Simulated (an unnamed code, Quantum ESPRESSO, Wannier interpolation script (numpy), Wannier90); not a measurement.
# free-standing square Re monolayer, spacing 3.069 A: intrinsic Hall effects

Aim: the intrinsic anomalous Hall and Nernst conductivities of free-standing square Re monolayer, spacing 3.069 A, and how far they are converged.

Calculated with the unnamed code; PBEsol with U = 1 eV on Re, plane waves, spinors with spin–orbit coupling; Wannier interpolation.

## (1) The starting structure

The cell holds 1 atom: 1 Re. Its edges and angles: a = 3.069 Å, b = 3.069 Å, c = 14.000 Å, α = 90.0°, β = 90.0°, γ = 90.0°. model lattice. Vacuum lies along c.

 

## (2) The state with spin–orbit coupling

Without spin–orbit coupling the anomalous Hall conductivity of a collinear magnet vanishes, so the run uses two-component states. It also sets the energy scale for the windows of the Wannier step. With the coupling on, the direction of the moments lowers the symmetry and decides which components may be finite. A path through the zone is solved too, as a test for the model.

Starting order: parallel moments, majority spin along (0.00, 0.00, 1.00).

File input.yaml:

```yaml
crystal:
  lattice:
    - [3.069, 0.0, 0.0]
    - [0.0, 3.069, 0.0]
    - [0.0, 0.0, 14.0]
  atoms:
    - { symbol: Re, position: [0.0, 0.0, 0.5], spin: 1.0, spin_axis: [0.0, 0.0, 1.0] }
kpoints:
  mp_grid: { grid: [7, 7, 1] }
  band_path:
    path: [[0.0, 0.0, 0.0], [0.0, 0.5, 0.0], [0.5, 0.5, 0.0], [0.0, 0.0, 0.0]]
    npoints: 15
scf:
  occupations: { method: fermi_dirac, width: 0.05 }
  n_extra_bands: 13
  max_iter: 120
hamiltonian:
  xc: pbesol
  pseudopotentials: { kind: nc_fr }
  hubbard: { sites: [{ species: Re, l: d, u_eff: 1.0 }], double_counting: fll }
magnetization:
  noncollinear: true
  spin_orbit: true
basis:
  ecutwfc: 780.0
output:
  write_bands: true
  eigenvalues: true
checkpoint:
  write: ck
```

Started as:

```bash
> dft run input.yaml --threads 2 --pin off --max-ram 6144MiB --backend cpu --events-out ev --progress --plain --runs-dir out
```

Numbers of over 12 decimals in the logs are rounded to 6 here.

The log of the run:

```text
Warning: basis.ecutwfc = 780 eV is below the records' recommended 979.609905 eV, and the density's cutoff is lower with it unless basis.ecutrho_ratio is high enough to keep the records' density cutoff: compare with a run at a higher cutoff
scf.n_extra_bands = 13 over 15 filled bands (N_el = 15.0): the run solves 28 bands
Engine: dft, aarch64-unknown-linux-gnu
Pseudopotentials: kind: nc_fr
Pseudopotential: Re, nc_fr, valence charge 15, recommended cutoff 979.609905 eV (normal), Re.nc_fr.paw (PseudoDojo's, or run here from an input of PseudoDojo's: the run reads no file of this project's for it)
Functional definition: PBEsol
  exchange = pbesol_x
  correlation = pbesol_c
Crystal: 1 atoms, lattice volume = 131.863 Å³
Basis set: ecut = 780 eV, 6447 PW (Γ)
Bands: 28, of which v1, the nominal top of the filled ones, is band 15 counted from 1 (14 counted from 0)
Symmetry: 8 space group operations + 8 with time reversal
Magnetic group: BNS 123.345 (UNI 1005), of the structure as read, at distance tolerance 5.1e-5 Å
k-points: 10 of 49 (time reversal used)
Projection manifold: j_resolved (fully-relativistic pseudo-atomic orbitals)
Non-local potential: Re, projectors of the file, l = 0: 2, l = 1: 4, l = 2: 4, l = 3: 4
Initial density: superposition of atomic densities (neutral atoms: chi_scale 0, normalization atom)
Starting moments: Σ|m| = 1 μB on 1 of 1 site
Initial wavefunctions: pseudopotential atomic-orbital guess
Functional: x = pbesol(κ = 0.804, μ = 0.123457), c = pbesol(β = 0.046)
iter 1 solved again at ethr=1.82e-3 eV; its pass at ethr=3.10e-3 eV (dr2=2.73e-1 eV) is discarded
SCF iter   1: F=—  HF=-2358.558657 eV  |F-HF|=—  |Δ(HF+E_count)|=         —  Δρ=2.13e-2  dr2=2.85e-1  dr2_m=1.37e-1  ethr=1.82e-3  |M|=1.19e0 ∫|m|=1.19e0 μB  |m|>n=1.3e-1 m-floor=1.3e-1 τ_xc=0.0e0 mc-row=1.3e-1  β_m=1.00  ⟨swp⟩=2.0  Hψ=2234  notcnv=0
preconditioner: auto → none  [metal: Δε(μ)=0.038 eV  Ē_g=6.042 eV  σ=0.050 eV  W_gap=0.18  n_scr=8 (ndim 8)  ℏωp=8.6 eV  f_vac=0.664  D(μ)=4.94/eV (n_scr^D=38)  sad-step TF]
SCF iter   2: F=—  HF=-2358.789231 eV  |F-HF|=—  |Δ(HF+E_count)|=   2.31e-1  Δρ=1.10e-2  dr2=1.60e-1  dr2_m=3.67e-2  ethr=1.82e-3  |M|=1.53e0 ∫|m|=1.53e0 μB  |m|>n=4.0e-2 m-floor=4.0e-2 τ_xc=1.2e-3 mc-row=4.0e-2 uncertified=1592  β_m=1.00  ⟨swp⟩=2.7  Hψ=419  notcnv=0
SCF iter   3: F=—  HF=-2358.900402 eV  |F-HF|=—  |Δ(HF+E_count)|=   1.11e-1  Δρ=8.14e-3  dr2=1.39e-2  dr2_m=2.29e-2  ethr=1.06e-3  |M|=1.80e0 ∫|m|=1.81e0 μB  |m|>n=0.0e0 m-floor=0.0e0 τ_xc=3.6e-3 mc-row=0.0e0 uncertified=5492  β_m=1.00  ⟨swp⟩=2.5  Hψ=491  notcnv=0  defer=22
SCF iter   4: F=—  HF=-2358.971386 eV  |F-HF|=—  |Δ(HF+E_count)|=   7.10e-2  Δρ=6.37e-3  dr2=6.96e-3  dr2_m=1.40e-2  ethr=9.29e-5  |M|=2.02e0 ∫|m|=2.03e0 μB  |m|>n=0.0e0 m-floor=0.0e0 τ_xc=9.5e-3 mc-row=0.0e0 uncertified=17676  β_m=1.00  ⟨swp⟩=2.4  Hψ=451  notcnv=0  defer=41
SCF iter   5: F=—  HF=-2359.016726 eV  |F-HF|=—  |Δ(HF+E_count)|=   4.53e-2  Δρ=5.93e-3  dr2=2.45e-3  dr2_m=1.18e-2  ethr=4.64e-5  |M|=2.23e0 ∫|m|=2.24e0 μB  |m|>n=3.4e-2 m-floor=3.5e-2 τ_xc=1.5e-2 mc-row=3.5e-2 uncertified=13638  β_m=1.00  ⟨swp⟩=2.4  Hψ=438  notcnv=0  defer=41
SCF iter   6: F=—  HF=-2359.053025 eV  |F-HF|=—  |Δ(HF+E_count)|=   3.63e-2  Δρ=6.35e-3  dr2=3.90e-3  dr2_m=1.31e-2  ethr=1.63e-5  |M|=2.45e0 ∫|m|=2.46e0 μB  |m|>n=0.0e0 m-floor=0.0e0 τ_xc=2.0e-2 mc-row=0.0e0 uncertified=22214  β_m=1.00  ⟨swp⟩=2.7  Hψ=525  notcnv=0  defer=42
SCF iter   7: F=—  HF=-2359.090458 eV  |F-HF|=—  |Δ(HF+E_count)|=   3.74e-2  Δρ=7.97e-3  dr2=1.16e-2  dr2_m=1.95e-2  ethr=1.63e-5  |M|=2.71e0 ∫|m|=2.72e0 μB  |m|>n=0.0e0 m-floor=0.0e0 τ_xc=2.4e-2 mc-row=0.0e0 uncertified=21802  β_m=1.00  ⟨swp⟩=2.3  Hψ=400  notcnv=0  defer=44
SCF iter   8: F=—  HF=-2359.138279 eV  |F-HF|=—  |Δ(HF+E_count)|=   4.78e-2  Δρ=8.56e-3  dr2=1.32e-2  dr2_m=2.24e-2  ethr=1.63e-5  |M|=2.99e0 ∫|m|=3.00e0 μB  |m|>n=8.0e-3 m-floor=8.3e-3 τ_xc=2.7e-2 mc-row=8.3e-3 uncertified=22112  β_m=1.00  ⟨swp⟩=2.0  Hψ=456  notcnv=0  defer=44
SCF iter   9: F=—  HF=-2359.213685 eV  |F-HF|=—  |Δ(HF+E_count)|=   7.54e-2  Δρ=7.87e-3  dr2=9.65e-2  dr2_m=1.78e-2  ethr=1.63e-5  |M|=3.20e0 ∫|m|=3.21e0 μB  |m|>n=0.0e0 m-floor=0.0e0 τ_xc=2.8e-2 mc-row=0.0e0 uncertified=30686  β_m=1.00  ⟨swp⟩=3.4  Hψ=674  notcnv=0  defer=50
[...]
Mixer restart at iter 15: flushing history
spin-set hold released at iteration 15 (site moments contracting): the magnetisation degrees of freedom join the quasi-Newton model from the next iteration; the mixer history was flushed
SCF iter  16: F=—  HF=-2359.284078 eV  |F-HF|=—  |Δ(HF+E_count)|=   2.49e-2  Δρ=5.13e-3  dr2=1.91e-2  dr2_m=1.12e-3  ethr=1.63e-5  |M|=3.70e0 ∫|m|=3.71e0 μB  |m|>n=2.3e-1 m-floor=2.3e-1 τ_xc=3.4e-2 mc-row=2.3e-1 uncertified=12992  β_m=0.41  ⟨swp⟩=3.6  Hψ=601  notcnv=0  defer=52
SCF iter  17: F=—  HF=-2359.280646 eV  |F-HF|=—  |Δ(HF+E_count)|=   3.43e-3  Δρ=1.51e-3  dr2=6.88e-4  dr2_m=7.47e-4  ethr=1.63e-5  |M|=3.72e0 ∫|m|=3.72e0 μB  |m|>n=2.0e-1 m-floor=2.0e-1 τ_xc=3.6e-2 mc-row=2.0e-1 uncertified=13352  β_m=0.49  ⟨swp⟩=2.3  Hψ=550  notcnv=0  defer=48
SCF iter  18: F=—  HF=-2359.282352 eV  |F-HF|=—  |Δ(HF+E_count)|=   1.71e-3  Δρ=1.19e-3  dr2=1.24e-4  dr2_m=4.63e-4  ethr=4.59e-6  |M|=3.74e0 ∫|m|=3.74e0 μB  |m|>n=1.4e-1 m-floor=1.4e-1 τ_xc=3.8e-2 mc-row=1.4e-1 uncertified=14044  β_m=0.74  ⟨swp⟩=2.4  Hψ=419  notcnv=0  defer=46
SCF iter  19: F=—  HF=-2359.284005 eV  |F-HF|=—  |Δ(HF+E_count)|=   1.65e-3  Δρ=5.21e-4  dr2=5.86e-5  dr2_m=8.75e-5  ethr=8.28e-7  |M|=3.77e0 ∫|m|=3.78e0 μB  |m|>n=6.0e-2 m-floor=6.1e-2 τ_xc=4.1e-2 mc-row=6.1e-2 uncertified=14486  β_m=0.87  ⟨swp⟩=3.3  Hψ=516  notcnv=0  defer=46
SCF iter  20: F=—  HF=-2359.284144 eV  |F-HF|=—  |Δ(HF+E_count)|=   1.39e-4  Δρ=1.28e-4  dr2=5.16e-6  dr2_m=5.97e-6  ethr=3.91e-7  |M|=3.78e0 ∫|m|=3.78e0 μB  |m|>n=0.0e0 m-floor=0.0e0 τ_xc=4.2e-2 mc-row=0.0e0 uncertified=3214  β_m=0.94  ⟨swp⟩=2.1  Hψ=361  notcnv=0  defer=46
SCF iter  21: F=—  HF=-2359.284155 eV  |F-HF|=—  |Δ(HF+E_count)|=   1.13e-5  Δρ=2.14e-5  dr2=2.01e-7  dr2_m=2.70e-7  ethr=3.44e-8  |M|=3.78e0 ∫|m|=3.79e0 μB  |m|>n=0.0e0 m-floor=0.0e0 τ_xc=4.3e-2 mc-row=0.0e0 uncertified=246  β_m=0.97  ⟨swp⟩=2.3  Hψ=393  notcnv=0  defer=46
SCF iter  22: F=—  HF=-2359.284156 eV  |F-HF|=—  |Δ(HF+E_count)|=   7.30e-7  Δρ=8.28e-6  dr2=1.14e-8  dr2_m=4.67e-8  ethr=6.67e-10  |M|=3.78e0 ∫|m|=3.79e0 μB  |m|>n=0.0e0 m-floor=0.0e0 τ_xc=4.3e-2 mc-row=0.0e0 uncertified=64  β_m=0.98  ⟨swp⟩=13.7  Hψ=1545  notcnv=0
SCF iter  23: F=—  HF=-2359.284156 eV  |F-HF|=—  |Δ(HF+E_count)|=   1.85e-7  Δρ=4.74e-6  dr2=6.30e-9  dr2_m=1.06e-8  ethr=7.60e-11  |M|=3.78e0 ∫|m|=3.79e0 μB  |m|>n=0.0e0 m-floor=0.0e0 τ_xc=4.3e-2 mc-row=0.0e0 uncertified=104  β_m=0.99  ⟨swp⟩=5.9  Hψ=981  notcnv=0
SCF iter  24: F=-2359.284156 eV  HF=-2359.284156 eV  |F-HF|=4.35e-10  |Δ(HF+E_count)|=   2.69e-8  Δρ=1.08e-6  dr2=1.71e-9  dr2_m=9.91e-10  ethr=4.20e-11  |M|=3.78e0 ∫|m|=3.79e0 μB  |m|>n=0.0e0 m-floor=0.0e0 τ_xc=4.3e-2 mc-row=0.0e0 uncertified=112  ⟨swp⟩=6.0  Hψ=827  notcnv=0
SCF 1 converged in 24 iterations: F = -2359.284156 eV  dr2 = 1.71e-9
NSCF: frozen V_eff on 46 k-points
SCF converged after 24 iterations
Magnetization: |M| = 3.7829 μB,  M = (+0.0000, +0.0000, +3.7829) μB
Absolute magnetization: 3.7881 μB (∫|m|)
  site 0: m = (-0.0000, +0.0000, +3.0233) μB, |m| = 3.0233 μB  (R = 1.27 Å)
Free energy (F): -2359.284156 eV
Harris-Foulkes:  -2359.284156 eV  (|F-HF|=4.35e-10)
Internal energy: -2359.272329 eV  (E = F + TS)
E sigma→0 (E₀):  -2359.278242 eV
Entropy (-TS):   -0.011827 eV (-11.827 meV/atom)
Fermi energy:    -0.785197 eV
--- Per-component energies (eV) ---
  E_band       = -440.306854
  E_kinetic    = 647.863913
  E_local      = -5361.182894  (includes V_loc(G=0)·N_el)
  E_nonlocal   = 96.400454
  E_hartree    = 2258.831332
  E_xc         = -464.417801
  E_vxc        = -339.101892  (∫ρ·V_xc dr)
  E_hubbard    = 0.425083  (on-site DFT+U / exact-exchange correction)
  E_vhub       = -1.951506  (the Hubbard potential's part of the band-sum identity)
  E_ewald      = 462.807583
  E_smearing   = -0.011827  (= −TS)
  E_closure    = 0.000000  (closes the sum)
  Σ components = -2359.284156   (vs F -2359.284156, Δ=0.00e0)
--- Hubbard shell moments (per corrected site; Tr N, ν in electrons; μ in μ_B) ---
  shell 0: Tr N=5.6033  μ_S=(+0.0000, -0.0000, +3.5250)  μ_L=(+0.0000, +0.0000, +0.3322)  μ=(+0.0000, -0.0000, +3.8572)  ν=0.3800 along (+0.000, -0.000, +1.000)
--- Band table (eV; the first three rows and the last of 10) ---
  k-point 0: bands = [... 11 lower, -3.6516, -2.6844, -2.1700, -1.5617, -0.6435, -0.5685, -0.1510, 0.6435, ... 9 higher]
  k-point 1: bands = [... 11 lower, -3.5365, -2.7324, -2.4051, -1.7256, -0.8903, -0.0888, 0.2527, 0.3396, ... 9 higher]
  k-point 2: bands = [... 11 lower, -3.3722, -2.9259, -1.8525, -1.4876, -1.3647, -0.3041, 0.3509, 1.3749, ... 9 higher]
  k-point 9: bands = [... 11 lower, -2.6620, -2.1365, -0.2686, -0.1600, 0.3683, 1.2046, 1.4768, 1.8324, ... 9 higher]
Occupation matrices written to <dir>
```

Run time: 60 s. Hardware: 2 threads of Arm Neoverse V1, shared host; peak memory 0.94 GiB; 2 min of CPU time.

Numbers from this step:

```
Fermi energy  : -0.7852 eV
magnetization : 3.783 μB
```

Spin moment about the atom, smooth weight 0.5 Å wide by atom:

```csv
atom,x (μB),y (μB),z (μB),size
Re1,0.00,0.00,2.36,2.36
```

The run ends ferromagnetic, in the typed pattern.

The cutoff lies under the one recommended for these potentials, to save time; total energies need not be converged at it.

## (3) Wannier functions

Hall sums need up to millions of k-points, far too many to solve directly. Wannier functions carry the Hamiltonian from a coarse mesh to any point. States in the frozen window are kept exactly on the mesh, and the wide outer window gives the s and p orbitals states to project on.

Trial orbitals: Re 6s, Re 6p and Re 5d (18 spinor functions). The windows are counted from the Fermi energy of the run before: outer to 38.0 eV above it, frozen to 3.0 eV.

input.yaml, the sections that differ from step 2:

```yaml
kpoints:
  mp_grid: { grid: [7, 7, 1] }
checkpoint:
  read: ck
  post_process_only: true
output:
  wannier:
    kmesh: [5, 5, 1]
    projections:
      - { species: Re, l: s, shell: 6 }
      - { species: Re, l: p, shell: 6 }
      - { species: Re, l: d, shell: 5 }
    seedname: w
    disentanglement:
      window: [-6.7, 37.21]
      frozen_window: [-6.7, 2.21]
      conv_tol: 1.0e-07
      mix: 1.0
    minimise: true
    conv_tol: 1.0e-05
    max_iter: 1500
    write_tb: true
    ahc: { kmesh: [15, 15, 1], sigma_tolerance_s_per_cm: 10.0 }
# crystal, scf, hamiltonian, magnetization, basis: as in step 2
```

The log of the run:

```text
[...]
Re: the file doesn't list 6p, so it is added from the neutral free atom
[...]
davidson cushion auto → off  (block headroom 13 ≥ Hubbard manifold empty extent 5; pin scf.eigensolver.cushion to override)
Crystal: 1 atoms, lattice volume = 131.863 Å³
Basis set: ecut = 780 eV, 6447 PW (Γ)
Bands: 28, of which v1, the nominal top of the filled ones, is band 15 counted from 1 (14 counted from 0)
Symmetry: 8 space group operations + 8 with time reversal
[...]
k-points: 10 of 49 (time reversal used)
Projection manifold: j_resolved (fully-relativistic pseudo-atomic orbitals)
[...]
Stability of the state it starts from, as read at its close in the noncollinear treatment: not read negative (Ritz values of 1 − χ₀K, real part plus size of imaginary part, from 0.41 to 0.49, by its mixing steps under the symmetry group of the SCF that read it)
Starting moments: Σ|m| = 1 μB on 1 of 1 site; this step starts from the density that it was given
[...]
NSCF: frozen V_eff on 10 k-points
SCF 1: post-processed at a frozen density
[...]
WARN: eigensolver did not converge (k=6): 1 band(s) unlocked after 2 eigensolves, warm-restarted (20 sweeps on the last) at ethr=1.62e-12 eV (storage-precision floor; scheduled 1.00e-12 eV) (lowest unlocked band 27, counted from 0; max residual 2.11e-5 eV among the unlocked bands, 2.11e-5 eV over every band; other slots of this pass that fall short are told together in one closing line; warning suppressed until the next SCF loop or pass starts)
WARN: eigensolver did not converge in 2 slots of this pass, the one above among them; of largest residual over every band (k=6): 1 band(s) unlocked (lowest unlocked band 27, counted from 0; max residual 2.11e-5 eV among the unlocked bands, 2.11e-5 eV over every band); of lowest unlocked band (k=6): band 27
the Wannier pass solved 9 of the 25 points of its mesh, and has the states at the others by symmetry: states obtained by the crystal's operations at points that were solved too leave a residual of 3.68e-13 eV (read by the count's bands and the next), within 1.11e-5 eV
[...]
post-processed at a frozen density (a non-self-consistent diagonalisation pass)
Frozen density: held to its close (this run's Kohn–Sham map moves it by 1.010 times the closing residual that it is held to, a close tighter than 2.5e-8 e/Å³ being held as that figure; up to 4 times is held)
Magnetization: |M| = 3.7829 μB,  M = (+0.0000, +0.0000, +3.7829) μB
Absolute magnetization: 3.7881 μB (∫|m|)
  site 0: m = (+0.0000, -0.0000, +3.0233) μB, |m| = 3.0233 μB  (R = 1.27 Å)
Free energy (F): -2359.284156 eV
[...]
Internal energy: -2359.272329 eV  (E = F + TS)
E sigma→0 (E₀):  -2359.278242 eV
Entropy (-TS):   -0.011827 eV (-11.827 meV/atom)
Fermi energy:    -0.785197 eV
[...]
--- Hubbard shell moments (per corrected site; Tr N, ν in electrons; μ in μ_B) ---
  shell 0: Tr N=5.6033  μ_S=(+0.0000, -0.0000, +3.5250)  μ_L=(-0.0000, -0.0000, +0.3322)  μ=(+0.0000, -0.0000, +3.8572)  ν=0.3800 along (+0.000, +0.000, +1.000)
--- Band table (eV; the first three rows and the last of 10) ---
  k-point 0: bands = [... 11 lower, -3.6516, -2.6844, -2.1700, -1.5617, -0.6435, -0.5685, -0.1510, 0.6435, ... 9 higher]
  k-point 1: bands = [... 11 lower, -3.5365, -2.7324, -2.4051, -1.7256, -0.8903, -0.0888, 0.2527, 0.3396, ... 9 higher]
  k-point 2: bands = [... 11 lower, -3.3722, -2.9259, -1.8525, -1.4876, -1.3647, -0.3041, 0.3509, 1.3749, ... 9 higher]
  k-point 9: bands = [... 11 lower, -2.6620, -2.1365, -0.2686, -0.1600, 0.3683, 1.2046, 1.4768, 1.8324, ... 9 higher]
Wannier search: line search 1 of at most 1500: gauge-dependent spread (as the search counts it) 13.2310432 Å², largest recent change 2.6e0 Å² and fall left 5.9e-2 Å² against conv_tol 1.0e-5 Å², 0 stops escaped
```

The job ended after 5.5 min (2 threads; peak memory 1.9 GiB; 11 min of CPU time).

Numbers from this step:

- gauge-invariant spread: 19.35 Å²
- total spread: 24.35 Å²
- line searches of the spread: 49
- subspace iterations: 79
- mean miss of frozen states between mesh points: 0.01975 eV

w.ahc.toml

```text
mesh = [15, 15, 1]
sigma_tolerance_s_per_cm = 10.0
# the errors of sigma are of its sum over the zone: they say nothing of the Wannier model that is summed
dis_n_iter = 79
dis_converged = true
minimise_n_iter = 49
minimise_converged = true
minimise_end = "settled"
b_vectors_match_mmn = true
fermi_source = "both-meshes"

[[fermi]]
fermi_ev = -0.7843
sigma_source = "wannier-interpolation"
sigma_s_per_cm = [-0.0002, 0.0006, -95.8216]

[fermi.scan]
fermi_ev = -0.7843
bz_sum = "stratified"
sigma_s_per_cm = [-0.0002, 0.0006, -95.8216]
sigma_error_s_per_cm = [0.0000, 0.0000, 7.7948]
stratified_sigma_s_per_cm = [-0.0002, 0.0006, -95.8216]
stratified_standard_error_s_per_cm = [0.0000, 0.0000, 7.7948]
near_crossing_error_s_per_cm = 7.7410
filled_states_min_max = [5, 8]
cells_refined = 3

[fermi.scan.terms_ang2]
omega_bar = [0.0000, -0.0000, 0.0020]
d_a = [0.0000, -0.0000, 0.0408]
d_d = [0.0000, 0.0000, 0.4761]
```

The run warns that some states missed the solver's threshold; the test on the path below shows whether that reached the model.

(Continued in part 2 of 3.)

[Logs and program files are shortened in this print: banners, set-up blocks, solver, clock and traceback lines can be left out without a mark of their own.]

[Logs are printed without paths, hosts, clocks, repeated set-up lines and the standing remarks that a program may print on its own settings, such as how far it seeks lower states.]

[Hosts, paths, dates, database ids (printed as entryN), source tags and the programs' standing remarks are cut or masked in the printed files.]

[Where a cell is said to come from a database of computed structures, the database is the Materials Project.]

[Lattice constants of own cells that a recipe calls measured were typed without a cited source.]

[This study's Quantum ESPRESSO runs used version 7.5.]
